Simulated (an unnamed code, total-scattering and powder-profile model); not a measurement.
## A powder scan of MgFe4

Simulated profile: kinematic lines, pseudo-Voigt shape with a Gaussian part from the instrument and a Lorentzian part 0.9λ/(D cos θ) + 4ε tan θ from the sample; no absorption or asymmetry.

Set-up: Cu Kα1+Kα2 X-rays, λ = 1.5406 Å (Kα1); 5° to 80° in steps of 0.02°; instrument width H² = U tan²θ + V tan θ + W with U = 0.0247, V = -0.00101, W = 0.00744 deg²; strongest peak 3000 counts, Poisson noise, background 0.5 % of it at low angle. The phase is pure MgFe4. The structure is made up (other elements in a known structure type) and was relaxed with DFT (PBEsol) in that symmetry; it need not be stable. Peaks picked from the smoothed scan:

| 2θ (°) | height | FWHM (°) |
| --- | --- | --- |
| 19.157 | 40.4 | 0.198 |
| 26.070 | 58.6 | 0.214 |
| 34.531 | 2.0 | 0.227 |
| 38.027 | 29.7 | 0.235 |
| 39.754 | 100.0 | 0.248 |
| 49.575 | 52.6 | 0.288 |
| 52.905 | 47.0 | 0.301 |
| 53.634 | 6.7 | 0.211 |
| 55.480 | 19.3 | 0.296 |
| 56.845 | 7.9 | 0.302 |
| 59.820 | 4.2 | 0.344 |
| 64.118 | 7.5 | 0.349 |
| 70.944 | 2.6 | 0.353 |
| 72.737 | 10.2 | 0.407 |
| 75.998 | 1.7 | 0.309 |
| 77.558 | 8.9 | 0.405 |

Picked widths are read at half the prominence, so those of peaks with close neighbours or at the end of the range are artefacts. Each line has a Kα2 partner, which isn't picked apart here.

**Task.** Index the well-separated peaks and refine the cell.

On tetragonal axes (1/d² = (h² + k²)/a² + l²/c²) the peaks free of neighbours at other d are 19.157° = 002, 26.070° = 101, 38.027° = 103, 39.754° = 112, 49.575° = 200, 52.905° = 114, 53.634° = 202, 55.480° = 105, 56.845° = 211, 59.820° = 006, 70.944° = 116, 72.737° = 220, 77.558° = 215. Least squares on the picked positions gives a = 3.6745 Å, c = 9.2673 Å, r.m.s. 0.0118° in 2θ. The other picked peaks are weak, overlap or lie at the end of the range, and are left out of the fit. Where Kα1 and Kα2 aren't resolved the maximum lies above the Kα1 position, which biases the cell low.

The simulation used a = 3.6756 Å, c = 9.2681 Å in I4/mmm, with crystallites of 60 nm; 19 lines above 0.2 % of the strongest lie in the range and 16 maxima were picked. The fitted edges miss the true ones by up to 0.0012 Å.

All indices obey h+k+l=2n, so the lattice is body-centred (I). The space group sets no further condition on zones or rows. Absences alone leave I4, I-4, I4/m, I422, I4mm, I-4m2, I-42m and I4/mmm; intensities must choose among them.

The run (unnamed code, cell relaxation, PBEsol, spin-polarised, MgFe4, 5 atoms, k-mesh 10×10×10, cutoff 420 eV) took 2 min on 4 threads of Arm Neoverse V2, shared host.

[A formula made up here can match a known compound.]
